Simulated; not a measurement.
```json
{"subject": "Stack of 1T-SiSe2 under Y2C(OH)2 MXene, unshifted in a perpendicular field", "lattice_ang": [[3.5375, -0.0, -0.0], [-1.7688, 3.0636, 0.0], [0.0, 0.0, 30.4325]], "atoms": [["Se", 0.6667, 0.3333, 0.2957], ["Si", 1.0, 1.0, 0.3418], ["Se", 0.3333, 0.6667, 0.3889], ["H", 0.3333, 0.6667, 0.4657], ["O", 0.3333, 0.6667, 0.498], ["Y", 0.6667, 0.3333, 0.537], ["C", 0.0, 0.0, 0.5845], ["Y", 0.3333, 0.6667, 0.6294], ["O", 0.6667, 0.3333, 0.6724], ["H", 0.6667, 0.3333, 0.7043]], "method": "plane-wave DFT, PBE-D3(BJ), built-in PAW (and 1 further level or step)", "program": "unnamed code", "settings_of_one_run": "cutoff 420 eV, 18×18×1 k-mesh, smearing width 0.02585 eV, 2 layers, stack of 1T-SiSe2 under Y2C(OH)2 MXene, unshifted, PAW set soft 2", "cost": "9 runs, 8.2 min in all on 4 threads of Intel Xeon Platinum 8488C (Sapphire Rapids), shared host (the runs of this entry)", "notes": "The program’s warnings: xc potential rough in thin density. There is no gap over 0.03 eV, with or without the field. The main runs have no spin polarisation; a magnetic state could lie lower and would change these results. Spin-orbit coupling is left out. The MXene’s terminations sit over the metal atoms of its far layer; the site over carbon or nitrogen, which some compounds prefer, was not run.", "results": {"gap_without_field": "none", "work_function_upper_face": "1.67 eV", "step_between_the_vacuum_levels": "-3.28 eV", "equivalent_conductor_thickness_atoms_held": "13.7 Å"}}
```

[Logs are printed without paths, hosts, clocks, repeated set-up lines and the standing remarks that a program may print on its own settings, such as how far it seeks lower states.]

[Hosts, paths, dates, database ids (printed as entryN), source tags and the programs' standing remarks are cut or masked in the printed files.]

[Maps of the electrostatic potential energy from the program leave out the sawtooth potential of an applied field or a dipole correction, so their vacuum need not be flat; planar profiles and work functions include it.]
